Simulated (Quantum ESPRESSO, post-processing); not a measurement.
# H-GeGe-H chair, 1 layer: a series in biaxial strain, part 7 of 7

Aim: how the results for H-GeGe-H chair, 1 layer change with biaxial strain.

Quantum ESPRESSO 7.5; plane-wave DFT, PBE, GBRV ultrasoft pseudopotentials.

So far. Step 9 (Relaxing the ions, 3 %): The relaxation lowers the energy by 1 meV an atom.

### Step 11. Relaxation with pw.x, 4 %

m8.relax.in reads:

```
&control
  prefix = 'm8.relax'
  outdir = './out'
  pseudo_dir = './pseudo'
  nstep = 40
  forc_conv_thr = 0.0003
  calculation = 'relax'
  tstress = .true.
/
&system
  ibrav = 0
  nat = 4
  ntyp = 2
  ecutwfc = 50
  ecutrho = 250
  occupations = 'smearing'
  smearing = 'fd'
  degauss = 0.002
/
&electrons
  conv_thr = 1e-09
  mixing_beta = 0.4
  electron_maxstep = 120
  mixing_mode = 'plain'
/
&ions
/
ATOMIC_SPECIES
  H   1.0080  h_pbe_v1.4.uspp.F.UPF
  Ge  72.6300  ge_pbe_v1.4.uspp.F.UPF
CELL_PARAMETERS angstrom
  4.22868711408000 0.00000000000000 0.00000000000000
  -2.11434355704000 3.66215046600000 0.00000000000000
  0.00000000000000 0.00000000000000 18.82000000000000
ATOMIC_POSITIONS crystal
  H   0.666666666700 0.333333333300 0.398011510800
  Ge  0.666666666700 0.333333333300 0.480455740500
  Ge  0.333333333300 0.666666666700 0.519544259500
  H   0.333333333300 0.666666666700 0.601988489200
K_POINTS automatic
  12 12 1 0 0 0
```

Run with:

```sh
$ OMP_NUM_THREADS=1 mpirun -n 4 pw.x -nk 4 -in m8.relax.in > m8.relax.out
```

What it wrote:

```text
[banner, memory and clock lines left out]
Program PWSCF v.7.5 starts
[...]
Message from routine setup:
[...]
number of electrons       =        30.00
     number of Kohn-Sham states=           19
     kinetic-energy cutoff     =      50.0000  Ry
     charge density cutoff     =     250.0000  Ry
[...]
number of k points=    19  Fermi-Dirac smearing, width (Ry)=  0.0020
[...]
Dense  grid:   131153 G-vectors     FFT dimensions: (  45,  45, 180)
[...]
negative rho (up, down):  2.226E-04 0.000E+00
     Starting wfcs are   20 randomized atomic wfcs
[...]
negative rho (up, down):  3.019E-04 0.000E+00
[...]
estimated scf accuracy    <       0.13333379 Ry
[...]
negative rho (up, down):  3.808E-04 0.000E+00
[...]
estimated scf accuracy    <       0.03154090 Ry
[...]
negative rho (up, down):  4.088E-04 0.000E+00
[...]
estimated scf accuracy    <       0.00072820 Ry
[...]
negative rho (up, down):  4.213E-04 0.000E+00
[...]
estimated scf accuracy    <       0.00007275 Ry
[...]
negative rho (up, down):  4.286E-04 0.000E+00
[...]
estimated scf accuracy    <       0.00000417 Ry
[...]
negative rho (up, down):  4.337E-04 0.000E+00
[...]
estimated scf accuracy    <       0.00000085 Ry
[...]
negative rho (up, down):  4.371E-04 0.000E+00
[...]
estimated scf accuracy    <       0.00000010 Ry
[...]
negative rho (up, down):  4.393E-04 0.000E+00
[...]
estimated scf accuracy    <          7.7E-09 Ry
[...]
negative rho (up, down):  4.406E-04 0.000E+00
[...]
estimated scf accuracy    <          3.4E-09 Ry
[...]
negative rho (up, down):  4.426E-04 0.000E+00
[...]
the Fermi energy is    -2.6982 ev
!    total energy              =    -429.59943884 Ry
     estimated scf accuracy    <          4.8E-10 Ry
     smearing contrib. (-TS)   =      -0.00000009 Ry
     internal energy E=F+TS    =    -429.59943874 Ry
[...]
one-electron contribution =   -1192.43527727 Ry
     hartree contribution      =     611.64608034 Ry
     xc contribution           =    -117.86559808 Ry
     ewald contribution        =     269.05535627 Ry
     convergence has been achieved in  10 iterations
     negative rho (up, down):  4.426E-04 0.000E+00
[...]
Total force =     0.020496     Total SCF correction =     0.000115
[...]
negative rho (up, down):  4.426E-04 0.000E+00
[...]
negative rho (up, down):  4.417E-04 0.000E+00
[...]
negative rho (up, down):  4.413E-04 0.000E+00
[...]
estimated scf accuracy    <       0.00001571 Ry
[...]
negative rho (up, down):  4.413E-04 0.000E+00
[...]
estimated scf accuracy    <       0.00000370 Ry
[...]
negative rho (up, down):  4.414E-04 0.000E+00
[...]
estimated scf accuracy    <       0.00000030 Ry
[...]
negative rho (up, down):  4.415E-04 0.000E+00
[...]
estimated scf accuracy    <       0.00000001 Ry
[...]
negative rho (up, down):  4.417E-04 0.000E+00
[...]
the Fermi energy is    -2.7506 ev
!    total energy              =    -429.59973973 Ry
     estimated scf accuracy    <          5.6E-10 Ry
     smearing contrib. (-TS)   =      -0.00000011 Ry
     internal energy E=F+TS    =    -429.59973962 Ry
[...]
one-electron contribution =   -1193.32313008 Ry
     hartree contribution      =     612.06537084 Ry
     xc contribution           =    -117.86282640 Ry
     ewald contribution        =     269.52084602 Ry
     convergence has been achieved in   5 iterations
     negative rho (up, down):  4.417E-04 0.000E+00
[...]
Total force =     0.010275     Total SCF correction =     0.000032
[...]
negative rho (up, down):  4.417E-04 0.000E+00
[...]
negative rho (up, down):  4.421E-04 0.000E+00
[...]
negative rho (up, down):  4.415E-04 0.000E+00
[...]
estimated scf accuracy    <       0.00001485 Ry
[...]
negative rho (up, down):  4.412E-04 0.000E+00
[...]
estimated scf accuracy    <       0.00000370 Ry
[...]
negative rho (up, down):  4.412E-04 0.000E+00
[...]
estimated scf accuracy    <       0.00000018 Ry
[...]
negative rho (up, down):  4.412E-04 0.000E+00
[...]
estimated scf accuracy    <       0.00000001 Ry
[...]
negative rho (up, down):  4.413E-04 0.000E+00
[...]
estimated scf accuracy    <          6.7E-10 Ry
[...]
negative rho (up, down):  4.413E-04 0.000E+00
[...]
estimated scf accuracy    <          1.4E-10 Ry
[...]
negative rho (up, down):  4.414E-04 0.000E+00
[...]
the Fermi energy is    -2.7989 ev
!    total energy              =    -429.59988629 Ry
     estimated scf accuracy    <          4.8E-12 Ry
     smearing contrib. (-TS)   =      -0.00000013 Ry
     internal energy E=F+TS    =    -429.59988616 Ry
[...]
one-electron contribution =   -1194.37831801 Ry
     hartree contribution      =     612.57225364 Ry
     xc contribution           =    -117.86257478 Ry
     ewald contribution        =     270.06875299 Ry
     convergence has been achieved in   7 iterations
     negative rho (up, down):  4.414E-04 0.000E+00
[...]
Total force =     0.007844     Total SCF correction =     0.000004
[...]
negative rho (up, down):  4.414E-04 0.000E+00
[...]
negative rho (up, down):  4.428E-04 0.000E+00
[...]
negative rho (up, down):  4.422E-04 0.000E+00
[...]
estimated scf accuracy    <       0.00001174 Ry
[...]
negative rho (up, down):  4.416E-04 0.000E+00
[...]
estimated scf accuracy    <       0.00000288 Ry
[...]
negative rho (up, down):  4.415E-04 0.000E+00
[...]
estimated scf accuracy    <       0.00000008 Ry
[...]
negative rho (up, down):  4.414E-04 0.000E+00
[...]
estimated scf accuracy    <          9.0E-09 Ry
[...]
negative rho (up, down):  4.414E-04 0.000E+00
[...]
estimated scf accuracy    <          6.7E-10 Ry
[...]
negative rho (up, down):  4.415E-04 0.000E+00
[...]
estimated scf accuracy    <          8.2E-11 Ry
[...]
negative rho (up, down):  4.415E-04 0.000E+00
[...]
the Fermi energy is    -2.8277 ev
!    total energy              =    -429.59997998 Ry
     estimated scf accuracy    <          1.9E-12 Ry
     smearing contrib. (-TS)   =      -0.00000015 Ry
     internal energy E=F+TS    =    -429.59997983 Ry
[...]
one-electron contribution =   -1195.26542864 Ry
     hartree contribution      =     613.00625372 Ry
     xc contribution           =    -117.86492975 Ry
     ewald contribution        =     270.52412483 Ry
     convergence has been achieved in   7 iterations
     negative rho (up, down):  4.415E-04 0.000E+00
[...]
Total force =     0.008126     Total SCF correction =     0.000012
[...]
negative rho (up, down):  4.415E-04 0.000E+00
[...]
negative rho (up, down):  4.434E-04 0.000E+00
[...]
negative rho (up, down):  4.429E-04 0.000E+00
[...]
estimated scf accuracy    <       0.00001113 Ry
[...]
negative rho (up, down):  4.423E-04 0.000E+00
[...]
estimated scf accuracy    <       0.00000265 Ry
[...]
negative rho (up, down):  4.420E-04 0.000E+00
[...]
estimated scf accuracy    <       0.00000006 Ry
[...]
negative rho (up, down):  4.420E-04 0.000E+00
[...]
estimated scf accuracy    <          3.4E-09 Ry
[...]
negative rho (up, down):  4.420E-04 0.000E+00
[...]
estimated scf accuracy    <          5.8E-10 Ry
[...]
negative rho (up, down):  4.420E-04 0.000E+00
[...]
estimated scf accuracy    <          5.6E-11 Ry
[...]
negative rho (up, down):  4.420E-04 0.000E+00
[...]
the Fermi energy is    -2.8451 ev
!    total energy              =    -429.60005698 Ry
     estimated scf accuracy    <          1.3E-12 Ry
     smearing contrib. (-TS)   =      -0.00000016 Ry
     internal energy E=F+TS    =    -429.60005682 Ry
[...]
one-electron contribution =   -1196.00251765 Ry
     hartree contribution      =     613.37125050 Ry
     xc contribution           =    -117.86829885 Ry
     ewald contribution        =     270.89950918 Ry
     convergence has been achieved in   7 iterations
     negative rho (up, down):  4.420E-04 0.000E+00
[...]
Total force =     0.006820     Total SCF correction =     0.000005
[...]
negative rho (up, down):  4.420E-04 0.000E+00
[...]
negative rho (up, down):  4.449E-04 0.000E+00
[...]
negative rho (up, down):  4.444E-04 0.000E+00
[...]
estimated scf accuracy    <       0.00002266 Ry
[...]
negative rho (up, down):  4.436E-04 0.000E+00
[...]
estimated scf accuracy    <       0.00000524 Ry
[...]
negative rho (up, down):  4.432E-04 0.000E+00
[...]
estimated scf accuracy    <       0.00000014 Ry
[...]
negative rho (up, down):  4.432E-04 0.000E+00
[...]
estimated scf accuracy    <       0.00000001 Ry
[...]
negative rho (up, down):  4.432E-04 0.000E+00
[...]
estimated scf accuracy    <          1.7E-09 Ry
[...]
negative rho (up, down):  4.432E-04 0.000E+00
[...]
estimated scf accuracy    <          1.4E-10 Ry
[...]
negative rho (up, down):  4.432E-04 0.000E+00
[...]
the Fermi energy is    -2.8589 ev
!    total energy              =    -429.60012151 Ry
     estimated scf accuracy    <          6.0E-12 Ry
     smearing contrib. (-TS)   =      -0.00000016 Ry
     internal energy E=F+TS    =    -429.60012135 Ry
[...]
one-electron contribution =   -1196.89176566 Ry
     hartree contribution      =     613.81639341 Ry
     xc contribution           =    -117.87390938 Ry
     ewald contribution        =     271.34916028 Ry
     convergence has been achieved in   7 iterations
     negative rho (up, down):  4.432E-04 0.000E+00
[...]
Total force =     0.002791     Total SCF correction =     0.000009
[...]
negative rho (up, down):  4.432E-04 0.000E+00
[...]
negative rho (up, down):  4.439E-04 0.000E+00
[...]
negative rho (up, down):  4.439E-04 0.000E+00
[...]
estimated scf accuracy    <       0.00000147 Ry
[...]
negative rho (up, down):  4.437E-04 0.000E+00
[...]
estimated scf accuracy    <       0.00000031 Ry
[...]
negative rho (up, down):  4.437E-04 0.000E+00
[...]
estimated scf accuracy    <       0.00000001 Ry
[...]
negative rho (up, down):  4.436E-04 0.000E+00
[...]
estimated scf accuracy    <          1.2E-09 Ry
[...]
negative rho (up, down):  4.436E-04 0.000E+00
[...]
estimated scf accuracy    <          4.4E-11 Ry
[...]
negative rho (up, down):  4.436E-04 0.000E+00
[...]
the Fermi energy is    -2.8567 ev
!    total energy              =    -429.60012744 Ry
     estimated scf accuracy    <          6.5E-12 Ry
     smearing contrib. (-TS)   =      -0.00000016 Ry
     internal energy E=F+TS    =    -429.60012727 Ry
[...]
one-electron contribution =   -1197.01954980 Ry
     hartree contribution      =     613.88310325 Ry
     xc contribution           =    -117.87560322 Ry
     ewald contribution        =     271.41192250 Ry
     convergence has been achieved in   6 iterations
     negative rho (up, down):  4.436E-04 0.000E+00
[...]
Total force =     0.000572     Total SCF correction =     0.000011
[...]
negative rho (up, down):  4.436E-04 0.000E+00
[...]
negative rho (up, down):  4.435E-04 0.000E+00
[...]
negative rho (up, down):  4.436E-04 0.000E+00
[...]
estimated scf accuracy    <       0.00000003 Ry
[...]
negative rho (up, down):  4.436E-04 0.000E+00
[...]
estimated scf accuracy    <          7.9E-09 Ry
[...]
negative rho (up, down):  4.437E-04 0.000E+00
[...]
estimated scf accuracy    <          4.7E-10 Ry
[...]
negative rho (up, down):  4.437E-04 0.000E+00
[...]
estimated scf accuracy    <          3.1E-11 Ry
[...]
negative rho (up, down):  4.437E-04 0.000E+00
[...]
the Fermi energy is    -2.8543 ev
!    total energy              =    -429.60012771 Ry
     estimated scf accuracy    <          4.0E-12 Ry
     smearing contrib. (-TS)   =      -0.00000016 Ry
     internal energy E=F+TS    =    -429.60012755 Ry
[...]
one-electron contribution =   -1196.97447913 Ry
     hartree contribution      =     613.86162084 Ry
     xc contribution           =    -117.87566211 Ry
     ewald contribution        =     271.38839284 Ry
     convergence has been achieved in   5 iterations
     negative rho (up, down):  4.437E-04 0.000E+00
[...]
Total force =     0.000089     Total SCF correction =     0.000014
[...]
negative rho (up, down):  4.437E-04 0.000E+00
[...]
```

Elapsed: 2.5 min, on 4 MPI ranks of Arm Neoverse V1, shared host; peak memory 0.88 GiB; 10 min of CPU time.

Step by step:

| step | energy less that of the first step (eV) | largest force (eV/Å) |
| --- | --- | --- |
| 1 | 0.0000 | 0.3705 |
| 2 | -0.0041 | 0.1704 |
| 3 | -0.0061 | 0.1418 |
| 4 | -0.0074 | 0.1403 |
| 5 | -0.0084 | 0.1080 |
| 6 | -0.0093 | 0.0372 |
| 7 | -0.0094 | 0.0096 |
| 8 | -0.0094 | 0.0016 |

The atoms that moved most (Å):

| atom | dx | dy | dz | length |
| --- | --- | --- | --- | --- |
| Ge3 | 0.000 | 0.000 | -0.028 | 0.028 |
| Ge2 | 0.000 | 0.000 | 0.028 | 0.028 |
| H1 | 0.000 | 0.000 | 0.024 | 0.024 |
| H4 | 0.000 | 0.000 | -0.024 | 0.024 |

The relaxed structure:

```cif
data_structure
_symmetry_space_group_name_H-M 'P 1'
_symmetry_Int_Tables_number 1
_cell_length_a 4.2287
_cell_length_b 4.2287
_cell_length_c 18.8200
_cell_angle_alpha 90.000
_cell_angle_beta 90.000
_cell_angle_gamma 120.000
_cell_volume 291.45
loop_
_atom_site_label
_atom_site_type_symbol
_atom_site_fract_x
_atom_site_fract_y
_atom_site_fract_z
_atom_site_occupancy
H1 H 0.66667 0.33333 0.39927 1
Ge2 Ge 0.66667 0.33333 0.48194 1
Ge3 Ge 0.33333 0.66667 0.51806 1
H4 H 0.33333 0.66667 0.60073 1
```

The relaxation lowers the energy by 2 meV an atom.

This step gave:

* free energy: -5845.0075 eV
* Fermi energy: -2.854 eV

### Step 12. Ground state, 4 %

m8.scf.in reads:

```
&control
  prefix = 'm8.scf'
  outdir = './out'
  pseudo_dir = './pseudo'
  calculation = 'scf'
  tprnfor = .true.
/
&system
  ibrav = 0
  nat = 4
  ntyp = 2
  ecutwfc = 40
  ecutrho = 200
  occupations = 'smearing'
  smearing = 'fd'
  degauss = 0.002
  nbnd = 19
/
&electrons
  conv_thr = 1e-09
  mixing_beta = 0.4
  electron_maxstep = 120
  mixing_mode = 'plain'
/
ATOMIC_SPECIES
  H   1.0080  h_pbe_v1.4.uspp.F.UPF
  Ge  72.6300  ge_pbe_v1.4.uspp.F.UPF
CELL_PARAMETERS angstrom
  4.22868711408000 0.00000000000000 0.00000000000000
  -2.11434355704000 3.66215046600000 0.00000000000000
  0.00000000000000 0.00000000000000 18.82000000000000
ATOMIC_POSITIONS crystal
  H   0.666666666700 0.333333333300 0.399269445300
  Ge  0.666666666700 0.333333333300 0.481940807500
  Ge  0.333333333300 0.666666666700 0.518059192500
  H   0.333333333300 0.666666666700 0.600730554700
K_POINTS automatic
  12 12 1 0 0 0
```

Run with:

```sh
$ OMP_NUM_THREADS=1 mpirun -n 4 pw.x -nk 4 -in m8.scf.in > m8.scf.out
```

What it wrote:

```text
[banner, memory and clock lines left out]
Program PWSCF v.7.5 starts
[...]
Message from routine setup:
[...]
number of electrons       =        30.00
     number of Kohn-Sham states=           19
     kinetic-energy cutoff     =      40.0000  Ry
     charge density cutoff     =     200.0000  Ry
[...]
number of k points=    19  Fermi-Dirac smearing, width (Ry)=  0.0020
[...]
Dense  grid:    93707 G-vectors     FFT dimensions: (  36,  36, 162)
[...]
negative rho (up, down):  3.205E-04 0.000E+00
     Starting wfcs are   20 randomized atomic wfcs
[...]
negative rho (up, down):  1.970E-04 0.000E+00
[...]
estimated scf accuracy    <       0.13571681 Ry
[...]
negative rho (up, down):  2.246E-04 0.000E+00
[...]
estimated scf accuracy    <       0.03155129 Ry
[...]
negative rho (up, down):  1.980E-04 0.000E+00
[...]
estimated scf accuracy    <       0.00078872 Ry
[...]
negative rho (up, down):  1.877E-04 0.000E+00
[...]
estimated scf accuracy    <       0.00007562 Ry
[...]
negative rho (up, down):  1.754E-04 0.000E+00
[...]
estimated scf accuracy    <       0.00000422 Ry
[...]
negative rho (up, down):  1.746E-04 0.000E+00
[...]
estimated scf accuracy    <       0.00000087 Ry
[...]
negative rho (up, down):  1.759E-04 0.000E+00
[...]
estimated scf accuracy    <       0.00000011 Ry
[...]
negative rho (up, down):  1.776E-04 0.000E+00
[...]
estimated scf accuracy    <          7.9E-09 Ry
[...]
negative rho (up, down):  1.788E-04 0.000E+00
[...]
estimated scf accuracy    <          3.2E-09 Ry
[...]
negative rho (up, down):  1.812E-04 0.000E+00
[...]
the Fermi energy is    -2.8543 ev
!    total energy              =    -429.59931479 Ry
     estimated scf accuracy    <          4.2E-10 Ry
     smearing contrib. (-TS)   =      -0.00000016 Ry
     internal energy E=F+TS    =    -429.59931463 Ry
[...]
one-electron contribution =   -1196.97597658 Ry
     hartree contribution      =     613.86498675 Ry
     xc contribution           =    -117.87671768 Ry
     ewald contribution        =     271.38839288 Ry
     convergence has been achieved in  10 iterations
     negative rho (up, down):  1.812E-04 0.000E+00
[...]
Total force =     0.000200     Total SCF correction =     0.000109
[...]
```

Run time: 20 s. Hardware: 4 MPI ranks; peak memory 0.45 GiB; 78 s of CPU time.

This step gave:

```
free energy                          : -5844.9964 eV
valence top, on the run's zero       : -3.094 eV
conduction bottom, on the run's zero : -2.634 eV
gap by band count                    : 0.4601 eV
```

### Step 13. The series side by side

The series in one table, energies over the lowest:

| biaxial strain | energy (eV) | gap along the path (eV) | upper vacuum level over the valence top of the mesh (eV) | lower vacuum level over that top (eV) |
| --- | --- | --- | --- | --- |
| -4 % | 0.0937 | 1.657 | 4.51 | 4.51 |
| -3 % | 0.0522 | 1.495 | 4.635 | 4.635 |
| -2 % | 0.0232 | 1.336 | 4.748 | 4.748 |
| -1 % | 0.0061 | 1.179 | 4.85 | 4.85 |
| 0 % | 0.0000 | 1.026 | 4.942 | 4.942 |
| 1 % | 0.0042 | 0.8776 | 5.024 | 5.024 |
| 2 % | 0.0180 | 0.7332 | 5.097 | 5.097 |
| 3 % | 0.0406 | 0.5937 | 5.163 | 5.163 |
| 4 % | 0.0713 | 0.4601 | 5.219 | 5.219 |

### Step 14. The arithmetic

A parabola through the energies within ±2 % has E = 51.50 eV × ε² -0.124 eV × ε; for the curvature, over A = 14.318 Å² this is 51.50 × 1/14.318 × 16.02 = 58 N/m.

### Step 15. Results

```
C11 + C12                                                               : 58 N/m
gap along the path, at -4 % and at 4 %                                  : 1.66, 0.46 eV
upper vacuum level over the valence top of the mesh, at -4 % and at 4 % : 4.51, 5.22 eV
lower vacuum level over that top, at -4 % and at 4 %                    : 4.51, 5.22 eV
```

What this shows: The series holds 9 members; C11 + C12: 58 N/m (PBE, GBRV ultrasoft). The energy is lowest near zero strain. From -4 % to 4 % the gap along the path falls from 1.66 to 0.46 eV. From -4 % to 4 % the upper vacuum level over the valence top of the mesh rises from 4.51 to 5.22 eV. From -4 % to 4 % the lower vacuum level over that top rises from 4.51 to 5.22 eV. Semilocal gaps are too small; the 1×1 cell can't ripple over many cells under compression as a free sheet would. No spin-orbit coupling.

[Logs are printed without paths, hosts, clocks, repeated set-up lines and the standing remarks that a program may print on its own settings, such as how far it seeks lower states.]

[Hosts, paths, dates, database ids (printed as entryN), source tags and the programs' standing remarks are cut or masked in the printed files.]

[Maps of the electrostatic potential energy from the unnamed code leave out the sawtooth potential of an applied field or a dipole correction, so their vacuum need not be flat; planar profiles and work functions include it.]
